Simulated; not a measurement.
# What other settings do to the phonons of LaGaS3 (model cell, started as cubic perovskite with Ga in the octahedra), part 2 of 2

Which inputs matter for the phonons of LaGaS3 (model cell, started as cubic perovskite with Ga in the octahedra), and which break the run?

DFT PBEsol, scalar-relativistic, plane waves, PAW; PAW set soft_1.

So far, highest frequency on the path or at a solved wavevector (cm⁻¹): step 3 (phonons on a q mesh) 431.

The structure was built from a prototype and need not be the compound's stable phase.

## Step 5: Test: a typed displacement of 0.0005 Å

The change under test: a typed displacement of 0.0005 Å. A short step drowns in force noise and a long one picks up anharmonic terms. Against the base run the input also has finite displacements, to which this key belongs, in place of linear response, in the unit cell.

This step: DFT PBEsol, scalar-relativistic, plane waves, PAW; PAW set soft_1.

input.yaml reads:

```yaml
crystal:
  lattice:
    - [4.6785878409, 0.0, 0.0]
    - [0.0, 4.6785878409, 0.0]
    - [0.0, 0.0, 4.6785878409]
  atoms:
    - { symbol: La, position: [0.0, 0.0, 0.0] }
    - { symbol: Ga, position: [0.5, 0.5, 0.5] }
    - { symbol: S, position: [0.5, 0.5, 0.0] }
    - { symbol: S, position: [0.5, 0.0, 0.5] }
    - { symbol: S, position: [0.0, 0.5, 0.5] }
kpoints:
  mp_grid: { grid: [8, 8, 8] }
hamiltonian:
  xc: pbesol
  pseudopotentials: { kind: paw, paw: { folder: soft_1 }, xc_functional: pbe }
scf:
  occupations: { method: methfessel_paxton, width: 0.2 }
output:
  eigenvalues: true
phonons:
  method: fd
  supercell: [1, 1, 1]
  amplitude: 0.0005
```

Command:

```bash
$ dft run input.yaml --threads 8 --pin off --max-ram 16384MiB --backend cpu --events-out ev --progress --plain --runs-dir out
```

Numbers of over 12 decimals in the logs are rounded to 6 here.

What it wrote:

```text
[...]
Crystal: 5 atoms, lattice volume = 102.410 Å³
Basis set: ecut = 420 eV, 2007 PW (Γ), exchange–correlation on 64×64×64 points (8 copies of the dense FFT grid, shifted against one another)
Bands: 26, of which v1, the nominal top of the filled ones, is band 21 counted from 1 (20 counted from 0)
Symmetry: 48 space group operations
k-points: 35 of 512
[...]
SCF iter   1: F=—  HF=-12565.456653 eV  |F-HF|=—  |Δ(HF+E_count)|=         —  Δρ=3.91e-2  dr2=2.41e0  ethr=3.10e-3  ⟨swp⟩=5.5  Hψ=3830  notcnv=0
[...]
SCF iter  12: F=-12565.070931 eV  HF=-12565.070931 eV  |F-HF|=1.82e-12  |Δ(HF+E_count)|=  1.09e-11  S|Δr|=    0.00e0  Δρ=4.78e-8  dr2=2.05e-12  ethr=1.00e-12  ⟨swp⟩=8.3  Hψ=5444  notcnv=0
the search or the solves at the SCF's close seem to have found levels that the self-consistency loop had missed (the run counts 2). By its estimate they hold under 1e-12 electrons; where the run keeps them, the occupations were computed again with them
SCF 1 converged in 12 iterations: F = -12565.070931 eV  dr2 = 2.05e-12
[...]
Symmetry: 6 space group operations
k-points: 65 of 512 (time reversal used)
[...]
SCF iter   8: F=-12565.070931 eV  HF=-12565.070931 eV  |F-HF|=1.82e-12  |Δ(HF+E_count)|=    0.00e0  S|Δr|=    0.00e0  Δρ=7.88e-9  dr2=4.40e-14  ethr=1.00e-12  ⟨swp⟩=5.8  Hψ=6814  notcnv=0
SCF 2 converged in 8 iterations: F = -12565.070931 eV  dr2 = 4.40e-14
[...]
SCF iter   9: F=-12565.070930 eV  HF=-12565.070930 eV  |F-HF|=0.00e0  |Δ(HF+E_count)|=  3.64e-12  S|Δr|=    0.00e0  Δρ=3.49e-9  dr2=1.30e-14  ethr=1.00e-12  ⟨swp⟩=5.0  Hψ=6539  notcnv=0
SCF 3 converged in 9 iterations: F = -12565.070930 eV  dr2 = 1.30e-14
Symmetry: 2 space group operations
k-points: 150 of 512 (time reversal used)
[...]
SCF iter   8: F=-12565.070930 eV  HF=-12565.070930 eV  |F-HF|=5.46e-12  |Δ(HF+E_count)|=  7.28e-12  S|Δr|=    0.00e0  Δρ=9.45e-9  dr2=1.06e-13  ethr=1.00e-12  ⟨swp⟩=5.7  Hψ=15724  notcnv=0
SCF 4 converged in 8 iterations: F = -12565.070930 eV  dr2 = 1.06e-13
SCF converged after 12 iterations
[...]
Free energy (F): -12565.070931 eV
[...]
Internal energy: -12565.074777 eV  (E = F + TS)
E sigma→0 (E₀):  -12565.071892 eV
Entropy (-TS):   0.003846 eV (0.769 meV/atom)
Fermi energy:    9.243907 eV
[...]
--- Band table (eV; the first three rows and the last of 35) ---
  k-point 0: bands = [... 17 lower, 7.8415, 7.8415, 8.8069, 8.8069, 8.8069, 10.6306, 10.6306, 11.1184, ... 1 higher]
  k-point 1: bands = [... 17 lower, 7.7078, 7.7078, 8.6897, 8.6897, 8.7969, 10.7507, 10.8742, 11.0962, ... 1 higher]
  k-point 2: bands = [... 17 lower, 7.4575, 7.4575, 8.4091, 8.4091, 9.5470, 10.9537, 11.0653, 11.0770, ... 1 higher]
  k-point 34: bands = [... 17 lower, 8.9227, 9.3992, 9.3992, 9.3992, 11.0832, 11.0832, 11.0832, 11.1373, ... 1 higher]
--- Phonons: 3 displaced members + reference (amplitude 0.0005 Å, Σ member SCF iterations 25) ---
  symmetry images taken by strict's conditions (phonons.symmetry_images: auto; settled by no image being taken that strict refuses)
  ASR residual: 8.130e-4 → 0.000e0 eV/Å²; symmetrization residual: 3.337e-4 eV/Å²
  largest component of a force at the reference: 7.4e-30 eV/Å
  ASR residual per site (eV/Å²): 8.13e-4 4.50e-4 1.19e-4 1.19e-4 1.19e-4
[...]
```

The job ended after 13 s (8 threads of Arm Neoverse V1, shared host; peak memory 0.69 GiB; 97 s of CPU time).

This step gave:

```
sum-rule residual before enforcement : 8.13e-4 eV/Å²
lowest optical zone-centre mode      : -102.5 cm⁻¹
```

Patterns of degenerate modes are one choice out of their space. The modes at Γ (shares of kinetic energy by element, %) (negative means imaginary):

```csv
mode,frequency (cm⁻¹),symmetry,La %,Ga %,S %
1,-102.5,T1u,28,2,70
2,-102.5,T1u,28,2,70
3,-102.5,T1u,28,2,70
4,-98.4,T2u,0,0,100
5,-98.4,T2u,0,0,100
6,-98.4,T2u,0,0,100
7,0.0,acoustic,46,23,32
8,0.0,acoustic,46,23,32
9,0.0,acoustic,46,23,32
10,49.5,T1u,27,59,14
11,49.5,T1u,27,59,14
12,49.5,T1u,27,59,14
13,356.8,T1u,0,16,84
14,356.8,T1u,0,16,84
15,356.8,T1u,0,16,84
```

With finite displacements and a typed displacement of 0.0005 Å in place of linear response, the modes at Γ move by less than 0.1 cm⁻¹.

## Step 6: Outcome

- highest optical mode at the zone centre (no LO-TO term), base: 357 cm⁻¹
- lowest optical zone-centre mode, base: -102 cm⁻¹
- highest optical mode at the zone centre (no LO-TO term), a typed displacement of 0.0005 Å: 357 cm⁻¹
- lowest optical zone-centre mode, a typed displacement of 0.0005 Å: -102 cm⁻¹

With Raman on, field off the run was refused at the start: Raman tensors without the field response. With finite displacements and a typed displacement of 0.0005 Å in place of linear response, the modes at Γ move by less than 0.1 cm⁻¹. The base run itself has imaginary modes: it ran to its end, but the structure is not a minimum. With no gap, or one that is small against the smearing, the frequencies hang on the k mesh and the smearing, most of all near Kohn anomalies. Spin-orbit coupling is left out, which can matter for the heavy elements here. The PAW files were made for PBE and serve the other functionals too. A phonon run warned that its eigensolver left some bands unconverged in a pass. The starting cell was built on a prototype and not taken from a measurement, so the phase need not exist. These are harmonic frequencies at zero temperature: anharmonic shifts, linewidths and thermal expansion are left out.

[Logs are printed without paths, hosts, clocks, repeated set-up lines and the standing remarks that a program may print on its own settings, such as how far it seeks lower states.]

[Hosts, paths, dates, database ids (printed as entryN), source tags and the programs' standing remarks are cut or masked in the printed files.]
